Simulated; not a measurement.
**Gap series from Zn(0001) / 4.0 Å vacuum / Zn(0001)**

The current across several gaps between the same faces, first Zn(0001) / 4.0 Å vacuum / Zn(0001).

Method: plane-wave DFT, PBE, PAW files; density and current solved under bias between two reservoirs (Landauer), atoms on ideal sites; PAW set soft_1.

### Step 1. The starting structure

The cell holds 20 atoms: 20 Zn. Its edges and angles: a = 2.665 Å, b = 2.665 Å, c = 62.520 Å, α = 90.0°, β = 90.0°, γ = 120.0°. It derives from Zn. Regions: left lead, 10 atoms (10 Zn); right lead, 10 atoms (10 Zn). Vacuum lies along c.

### Step 2. The sweep at 4.0 Å

The density is solved on a 8×8 mesh with one point along the slab's normal, since vacuum closes the cell; the transmission takes a finer 18×18 mesh, because tunnelling weighs small parts of the zone. The current is taken at 300 K, and the energy step of 0.036 eV resolves that Fermi function; the density is filled with the wider smearing of 0.1 eV, which the coarser mesh needs. The outer part of each lead acts as a reservoir.

Input file input.yaml:

```yaml
crystal:
  lattice:
    - [2.6648, 0.0, 0.0]
    - [-1.3324, 2.307784496, 0.0]
    - [0.0, 0.0, 62.5203]
  atoms:
    - { symbol: Zn, position: [0.3333333333, 0.6666666667, 0.1119636342] }
    - { symbol: Zn, position: [0.6666666667, 0.3333333333, 0.1515243849] }
    - { symbol: Zn, position: [0.3333333333, 0.6666666667, 0.1910851355] }
    - { symbol: Zn, position: [0.6666666667, 0.3333333333, 0.2306458862] }
    - { symbol: Zn, position: [0.3333333333, 0.6666666667, 0.2702066369] }
    - { symbol: Zn, position: [0.6666666667, 0.3333333333, 0.3097673876] }
    - { symbol: Zn, position: [0.3333333333, 0.6666666667, 0.3493281382] }
    - { symbol: Zn, position: [0.6666666667, 0.3333333333, 0.3888888889] }
    - { symbol: Zn, position: [0.3333333333, 0.6666666667, 0.4284496396] }
    - { symbol: Zn, position: [0.6666666667, 0.3333333333, 0.4680103902] }
    - { symbol: Zn, position: [0.6666666667, 0.3333333333, 0.5319896098] }
    - { symbol: Zn, position: [0.3333333333, 0.6666666667, 0.5715503604] }
    - { symbol: Zn, position: [0.6666666667, 0.3333333333, 0.6111111111] }
    - { symbol: Zn, position: [0.3333333333, 0.6666666667, 0.6506718618] }
    - { symbol: Zn, position: [0.6666666667, 0.3333333333, 0.6902326124] }
    - { symbol: Zn, position: [0.3333333333, 0.6666666667, 0.7297933631] }
    - { symbol: Zn, position: [0.6666666667, 0.3333333333, 0.7693541138] }
    - { symbol: Zn, position: [0.3333333333, 0.6666666667, 0.8089148645] }
    - { symbol: Zn, position: [0.6666666667, 0.3333333333, 0.8484756151] }
    - { symbol: Zn, position: [0.3333333333, 0.6666666667, 0.8880363658] }
kpoints:
  mp_grid: { grid: [8, 8, 1] }
hamiltonian:
  xc: pbe
  pseudopotentials: { kind: paw, paw: { folder: soft_1 } }
scf:
  occupations: { method: fermi_dirac, width: 0.1 }
  max_iter: 80
output:
  current_voltage:
    leads: [[4, 6], [14, 16]]
    bias: [0.4, 0.8]
    kmesh: [18, 18]
    de: 0.036
    electrode_ends: [9, 10]
  write_potential: true
  write_density: true
  volumetric_format: npy
  elf: true
```

Command:

```console
$ dft run input.yaml --threads 4 --pin off --max-ram 15360MiB --backend cpu --events-out ev --progress --plain --runs-dir out
```

Numbers of over 12 decimals in the logs are rounded to 6 here.

What it wrote:

```text
Engine: dft, aarch64-unknown-linux-gnu
Pseudopotentials: kind: paw
Pseudopotential: Zn, paw, valence charge 12, recommended cutoff 420 eV (normal), soft_1/Zn.paw
Functional definition: PBE
  parameter kappa = 0.804
  parameter beta = 0.066725
  exchange = pbe_x(kappa = kappa, mu = beta*pi^2/3)
  correlation = pbe_c(beta = beta)
Crystal: 20 atoms, lattice volume = 384.486 Å³
Basis set: ecut = 420 eV, 7679 PW (Γ)
Bands: 144, of which v1, the nominal top of the filled ones, is band 120 counted from 1 (119 counted from 0)
Symmetry: 12 space group operations
Space group: P-6m2 (ITA 187), of the structure as read, at distance tolerance 7.3e-5 Å
k-points: 10 of 64 (time reversal used)
Non-local potential: Zn, projectors of the file, l = 0: 2, l = 1: 2, l = 2: 3, l = 3: 1
PAW form: soft (Blöchl's): semilocal exchange-correlation on the pseudo side does not see the compensation charge
PAW one-centre angular grid: Zn, 590 points (default); XC on 64 Gauss nodes
Initial density: superposition of atomic densities (neutral atoms: chi_scale 0, normalization atom)
Initial wavefunctions: pseudopotential atomic-orbital guess
Functional: x = pbe(κ = 0.804, μ = 0.219515), c = pbe(β = 0.066725)
SCF iter   1: F=—  HF=-66381.954535 eV  |F-HF|=—  |Δ(HF+E_count)|=         —  Δρ=4.84e-2  dr2=7.77e0  ethr=3.10e-3  ⟨swp⟩=9.6  Hψ=7567  notcnv=0  defer=52
preconditioner: auto → LDOS  [metal: Δε(μ)=0.163 eV  Ē_g=10.081 eV  σ=0.100 eV  W_gap=0.39  n_scr=50 (ndim 8)  ℏωp=29.3 eV  f_vac=0.188  D(μ)=5.65/eV (n_scr^D=32)  β→1.0]
SCF iter   2: F=—  HF=-66386.898173 eV  |F-HF|=—  |Δ(HF+E_count)|=    4.94e0  Δρ=9.25e-2  dr2=1.62e1  ethr=3.10e-3  ⟨swp⟩=3.0  Hψ=3304  notcnv=0  defer=76  recentre
SCF iter   3: F=—  HF=-66380.091634 eV  |F-HF|=—  |Δ(HF+E_count)|=    6.81e0  Δρ=1.18e-2  dr2=5.17e-1  ethr=3.10e-3  ⟨swp⟩=2.2  Hψ=3030  notcnv=0  defer=74
SCF iter   4: F=—  HF=-66379.925222 eV  |F-HF|=—  |Δ(HF+E_count)|=   1.66e-1  Δρ=2.96e-3  dr2=1.52e-2  ethr=2.15e-4  ⟨swp⟩=2.0  Hψ=2992  notcnv=0  defer=74
SCF iter   5: F=—  HF=-66379.929151 eV  |F-HF|=—  |Δ(HF+E_count)|=   3.93e-3  Δρ=1.49e-3  dr2=5.47e-3  ethr=6.34e-6  ⟨swp⟩=2.2  Hψ=2589  notcnv=0  defer=74
SCF iter   6: F=—  HF=-66379.927412 eV  |F-HF|=—  |Δ(HF+E_count)|=   1.74e-3  Δρ=1.47e-4  dr2=9.47e-5  ethr=2.28e-6  ⟨swp⟩=2.0  Hψ=2459  notcnv=0  defer=74
SCF iter   7: F=—  HF=-66379.927570 eV  |F-HF|=—  |Δ(HF+E_count)|=   1.58e-4  Δρ=4.52e-5  dr2=1.37e-5  ethr=3.95e-8  ⟨swp⟩=3.4  Hψ=3418  notcnv=0  defer=74
SCF iter   8: F=—  HF=-66379.927574 eV  |F-HF|=—  |Δ(HF+E_count)|=   3.40e-6  Δρ=1.39e-5  dr2=6.43e-7  ethr=5.69e-9  ⟨swp⟩=2.0  Hψ=2427  notcnv=0  defer=74
SCF iter   9: F=—  HF=-66379.927574 eV  |F-HF|=—  |Δ(HF+E_count)|=   4.16e-7  Δρ=9.44e-6  dr2=1.97e-7  ethr=4.17e-11  ⟨swp⟩=14.1  Hψ=6955  notcnv=0
SCF iter  10: F=-66379.927574 eV  HF=-66379.927574 eV  |F-HF|=1.39e-8  |Δ(HF+E_count)|=   4.90e-8  Δρ=2.11e-6  dr2=3.05e-8  ethr=4.17e-11  ⟨swp⟩=3.5  Hψ=3750  notcnv=0
SCF 1 converged in 10 iterations: F = -66379.927574 eV  dr2 = 3.05e-8
  greatest PAW one-centre occupation: 0.982 electrons in one spin orbital (limit 2), on the Zn atom at site 19 (counted from 0), in its partial waves of l = 2
bias +0 V, iteration  1: dr2 6.88e-2 eV, mean Fermi level 7.7524 eV
bias +0 V, iteration  2: dr2 1.04e-3 eV, mean Fermi level 7.7475 eV
bias +0 V, iteration  3: dr2 5.63e-4 eV, mean Fermi level 7.7493 eV
bias +0 V, iteration  4: dr2 7.78e-5 eV, mean Fermi level 7.7490 eV
bias +0 V, iteration  5: dr2 5.07e-6 eV, mean Fermi level 7.7488 eV
bias +0 V, iteration  6: dr2 3.41e-7 eV, mean Fermi level 7.7487 eV
bias +0 V, iteration  7: dr2 4.97e-8 eV, mean Fermi level 7.7487 eV
bias +0.4 V, iteration  1: dr2 2.64e1 eV, mean Fermi level 7.7739 eV
bias +0.4 V, iteration  2: dr2 6.28e0 eV, mean Fermi level 7.7461 eV
bias +0.4 V, iteration  3: dr2 3.77e-2 eV, mean Fermi level 7.7435 eV
bias +0.4 V, iteration  4: dr2 1.66e-3 eV, mean Fermi level 7.7426 eV
bias +0.4 V, iteration  5: dr2 1.60e-4 eV, mean Fermi level 7.7422 eV
bias +0.4 V, iteration  6: dr2 2.20e-5 eV, mean Fermi level 7.7423 eV
bias +0.4 V, iteration  7: dr2 2.04e-6 eV, mean Fermi level 7.7423 eV
bias +0.4 V, iteration  8: dr2 2.61e-7 eV, mean Fermi level 7.7423 eV
bias +0.4 V, iteration  9: dr2 6.77e-8 eV, mean Fermi level 7.7423 eV
bias +0.8 V, iteration  1: dr2 5.47e-3 eV, mean Fermi level 7.7410 eV
bias +0.8 V, iteration  2: dr2 1.13e-3 eV, mean Fermi level 7.7429 eV
bias +0.8 V, iteration  3: dr2 7.13e-5 eV, mean Fermi level 7.7439 eV
bias +0.8 V, iteration  4: dr2 3.37e-6 eV, mean Fermi level 7.7444 eV
bias +0.8 V, iteration  5: dr2 2.76e-6 eV, mean Fermi level 7.7444 eV
bias +0.8 V, iteration  6: dr2 2.41e-7 eV, mean Fermi level 7.7445 eV
bias +0.8 V, iteration  7: dr2 9.53e-9 eV, mean Fermi level 7.7445 eV
transmission: 131 of 1295 steps passed
transmission: 259 of 1295 steps passed
[...]
transmission: 1332 of 1332 steps passed
WARN: The output density's exchange-correlation potential varies sharply where the density is thin. Do not read a vacuum level from v_tot or v_xc, or from such a field of the output density. On a cell that repeats whose density bears no net charge and no dipole along the vacuum's axis use v_es (v_loc + v_h of the components); under efield.dipole_correction with no amplitude use v_es + v_field, which holds any externa [...]
SCF converged after 10 iterations
Free energy (F): -66379.927574 eV
Harris-Foulkes:  -66379.927574 eV  (|F-HF|=1.39e-8)
Internal energy: -66379.718552 eV  (E = F + TS)
E sigma→0 (E₀):  -66379.823063 eV
Entropy (-TS):   -0.209022 eV (-10.451 meV/atom)
Fermi energy:    7.754659 eV
--- Per-component energies (eV) ---
  E_band       = 226.000837
  E_kinetic    = 2940.115416
  E_local      = -303752.109213  (includes V_loc(G=0)·N_el)
  E_nonlocal   = 16340.175991
  E_hartree    = 147029.490669
  E_xc         = -1569.572679
  E_vxc        = -1021.884719  (∫ρ·V_xc dr)
  E_paw        = -37916.874973  (= ΣΔE_a)
  E_vpaw       = -8339.305053  (= ΣTr[D̂ρ^β])
  E_aug_tail   = -0.005389  (compensation charges beyond the density's cutoff)
  E_ewald      = 110549.061626
  E_smearing   = -0.209022  (= −TS)
  E_closure    = 0.000000  (closes the sum)
  Σ components = -66379.927574   (vs F -66379.927574, Δ=0.00e0)
--- Band table (eV; the first three rows and the last of 10) ---
  k-point 0: bands = [... 116 lower, 2.7629, 2.9022, 3.8482, 4.0961, 4.6771, 4.9569, 6.1319, 6.3935, ... 20 higher]
  k-point 1: bands = [... 116 lower, 3.2191, 3.3568, 4.2602, 4.4560, 5.3036, 5.5448, 6.5876, 6.8679, ... 20 higher]
  k-point 2: bands = [... 116 lower, 4.4306, 4.5571, 5.3988, 5.5229, 6.9627, 7.1582, 7.9780, 8.2839, ... 20 higher]
  k-point 9: bands = [... 116 lower, 7.9702, 8.0226, 8.0236, 8.0753, 9.1136, 9.1689, 9.1708, 9.2087, ... 20 higher]
--- Current–voltage curve ---
  leads      : [4, 6] from 7.00 to 29.26 and [14, 16] from 33.26 to 55.52 Å, reservoirs outside 21.17 and 41.35
  electrodes : end at 29.26 and 33.26 Å
  density    : 174 bands, filled at a thermal energy of 1.000e-1 eV; current at 300 K
  bias (V)   current (A)   every other point   every other energy   edges, levels   drop (V)   electrons moved   misfit (meV)   iterations
        +0      0.0000e0            0.0000e0             0.0000e0        0.0000e0     +0.000            0.00e0           55.2   7
      +0.4     5.6201e-6           6.0252e-6            5.6203e-6      7.5012e-11     +0.351           5.79e-3           64.2   9
      +0.8     1.0149e-5           9.8332e-6            1.0150e-5      1.6811e-10     +0.714           1.19e-2           75.9   7
  At 0 V the conductance is 1.5230e-5 S, 2.4765e14 S/m².
```

Run time: 5.2 min. Hardware: 4 threads of Arm Neoverse V1, shared host; peak memory 2 GiB; 18 min of CPU time.

In the SCF lines HF is the Harris–Foulkes energy and dr2 the Hartree energy of the density residual, in eV; the loop may stop once dr2 is under the threshold and the program's other checks hold. Hψ counts applications of the Hamiltonian.

Numbers from this step:

```yaml
free_energy: -66379.9276 eV
energy_at_zero_smearing: -66379.8231 eV
fermi_energy: 7.755 eV
conductance_at_0_v: 2.48e14 S/m²
conductance_at_0_v_per_cell: 0.1966 G₀
current_at_0p4_v: 5.62e-6 A
voltage_drop_at_0p4_v: 0.3515 V
current_at_0p8_v: 1.01e-5 A
voltage_drop_at_0p8_v: 0.7136 V
cell_area: 6.150 Å²
i_v_at_the_lowest_positive_bias_per_cell: 0.1813 G₀
```

Cell area 6.150 Å². Table of current through one cell, I by bias:

| bias (V) | current through one cell, I (μA) |
| --- | --- |
| 0.000 | 0 |
| 0.400 | 5.62 |
| 0.800 | 10.1 |

Curves for up to five of the biases; the window between the two Fermi levels is ±V/2. Table of transmission per spin, zone mean by energy, zero at the mean Fermi level; read off at these points:

| energy (eV) | 0 V | 0.4 V | 0.8 V |
| --- | --- | --- | --- |
| -0.684 | - | - | 0.134 |
| -0.612 | - | - | 0.142 |
| -0.540 | - | - | 0.150 |
| -0.504 | - | - | 0.151 |
| -0.432 | - | 0.157 | 0.152 |
| -0.360 | - | 0.163 | 0.154 |
| -0.288 | 0.174 | 0.164 | 0.153 |
| -0.216 | 0.186 | 0.166 | 0.148 |
| -0.180 | 0.189 | 0.167 | 0.154 |
| -0.108 | 0.193 | 0.172 | 0.157 |
| -0.036 | 0.195 | 0.182 | 0.158 |
| 0.000 | 0.196 | 0.185 | 0.157 |
| 0.036 | 0.198 | 0.186 | 0.162 |
| 0.108 | 0.203 | 0.188 | 0.168 |
| 0.180 | 0.207 | 0.188 | 0.175 |
| 0.216 | 0.208 | 0.194 | 0.177 |
| 0.288 | 0.213 | 0.199 | 0.179 |
| 0.360 | - | 0.199 | 0.180 |
| 0.432 | - | 0.205 | 0.189 |
| 0.504 | - | - | 0.194 |
| 0.540 | - | - | 0.196 |
| 0.612 | - | - | 0.201 |
| 0.684 | - | - | 0.205 |

The open channels of the leads at 0 V, zone mean by energy, zero at the Fermi level:

| energy (eV) | channels left | channels right |
| --- | --- | --- |
| -0.288 | 0.688 | 0.688 |
| -0.252 | 0.725 | 0.725 |
| -0.216 | 0.688 | 0.688 |
| -0.180 | 0.688 | 0.688 |
| -0.144 | 0.651 | 0.651 |
| -0.108 | 0.651 | 0.651 |
| -0.072 | 0.651 | 0.651 |
| -0.036 | 0.651 | 0.651 |
| 0.000 | 0.651 | 0.651 |
| 0.036 | 0.688 | 0.688 |
| 0.072 | 0.688 | 0.688 |
| 0.108 | 0.651 | 0.651 |
| 0.144 | 0.645 | 0.645 |
| 0.180 | 0.645 | 0.645 |
| 0.216 | 0.645 | 0.645 |
| 0.252 | 0.654 | 0.654 |
| 0.288 | 0.707 | 0.707 |

Table of Hartree potential energy less that at 0 V, planar mean by z:

| z (Å) | 0.4 V (eV) | 0.8 V (eV) |
| --- | --- | --- |
| 0 | 0.00671 | -0.005 |
| 2 | 0.0817 | 0.144 |
| 4 | 0.155 | 0.292 |
| 6 | 0.201 | 0.395 |
| 8 | 0.200 | 0.399 |
| 10 | 0.198 | 0.396 |
| 12 | 0.194 | 0.390 |
| 14 | 0.187 | 0.377 |
| 16 | 0.181 | 0.365 |
| 18 | 0.175 | 0.355 |
| 20 | 0.172 | 0.352 |
| 22 | 0.176 | 0.363 |
| 24 | 0.171 | 0.354 |
| 26 | 0.169 | 0.344 |
| 28 | 0.167 | 0.345 |
| 30 | 0.151 | 0.315 |
| 32 | -0.117 | -0.230 |
| 34 | -0.157 | -0.312 |
| 36 | -0.175 | -0.357 |
| 38 | -0.170 | -0.345 |
| 40 | -0.178 | -0.357 |
| 42 | -0.180 | -0.359 |
| 44 | -0.176 | -0.350 |
| 46 | -0.185 | -0.367 |
| 48 | -0.196 | -0.388 |
| 50 | -0.196 | -0.389 |
| 52 | -0.197 | -0.392 |
| 54 | -0.200 | -0.395 |
| 56 | -0.196 | -0.390 |
| 58 | -0.156 | -0.325 |
| 60 | -0.0870 | -0.191 |
| 62 | -0.0127 | -0.0436 |

ELF in the ca plane at fractional y = 0.333, with atoms of Zn within 0.2 Å of it. It is the smooth field of the valence electrons, not physical close to the nuclei.

Values, 5 rows by 16 columns, each cell a mean:
```
0.27 0.28 0.24 0.10 0.14 0.27 0.27 0.24 0.09 0.15 0.26 0.29 0.29 0.07 0.01 0.00
0.31 0.42 0.26 0.04 0.09 0.32 0.41 0.25 0.03 0.10 0.31 0.44 0.33 0.07 0.01 0.00
0.26 0.27 0.24 0.11 0.14 0.27 0.27 0.24 0.10 0.15 0.25 0.29 0.29 0.07 0.01 0.00
0.21 0.17 0.22 0.25 0.25 0.21 0.17 0.23 0.25 0.26 0.19 0.18 0.24 0.07 0.01 0.00
0.21 0.17 0.22 0.25 0.25 0.21 0.17 0.23 0.25 0.26 0.19 0.18 0.24 0.07 0.01 0.00
```
Columns run along c (16.0 Å, from fractional 0.71 to 0.97 of the cell), rows up along a (2.7 Å). Atoms in or near the plane, at fractional coordinates: Zn at (0.77, 0.67), Zn at (0.85, 0.67).

Valence density in the ca plane at fractional y = 0.333, with atoms of Zn within 0.2 Å of it. It is the smooth field of the valence electrons, not physical close to the nuclei.

Values in e/Å³, 5 rows by 16 columns, each cell a mean:
```
 0  0  0  3  1  0  0  0  3  1  0  0  0  0  0  0
 0  0  0 14  5  0  0  0 15  4  0  0  0  0  0  0
 0  0  0  3  1  0  0  0  3  1  0  0  0  0  0  0
 0  1  0  0  0  0  1  0  0  0  0  1  0  0  0  0
 0  1  0  0  0  0  1  0  0  0  0  1  0  0  0  0
```
Columns run along c (16.0 Å, from fractional 0.71 to 0.97 of the cell), rows up along a (2.7 Å). Atoms in or near the plane, at fractional coordinates: Zn at (0.77, 0.67), Zn at (0.85, 0.67).

Electrostatic potential energy in the ca plane at fractional y = 0.333, with atoms of Zn within 0.2 Å of it. With pseudopotentials it is smooth inside the atoms' cores, unlike the true potential.

Ten even steps from '0' (-50 eV) to '9' (12 eV), each cell a mean:
```
99988999742479998899996325899988999999999999
99999999510048999999983001699999999999999999
99999998500038999999982000599999999999999999
99999999610158999999984002699999999999999999
99888999864589998889997546899888899999999999
99766899988899986678999888999866799999999999
99755899999999986568999999999755799999999999
99867899987899987679999878999866899999999999
```
Columns run along c (16.0 Å, from fractional 0.71 to 0.97 of the cell; values clipped at the 3rd and 97th percentile), rows up along a (2.7 Å). Atoms in or near the plane, at fractional coordinates: Zn at (0.77, 0.67), Zn at (0.85, 0.67).

I/V at 0.4 V is 0.1813 G0 per cell.

By hand: at 0.8 V the transmission averages 0.164 per spin between −V/2 and V/2, so I ≈ G0 T V = 7.748×10⁻⁵ S × 0.164 × 0.8 V = 1.0e-5 A, against 1.0e-5 A from the program's sum.

[end of part 1 of 2]

[Logs are printed without paths, hosts, clocks, repeated set-up lines and the standing remarks that a program may print on its own settings, such as how far it seeks lower states.]

[Hosts, paths, dates, database ids (printed as entryN), source tags and the programs' standing remarks are cut or masked in the printed files.]
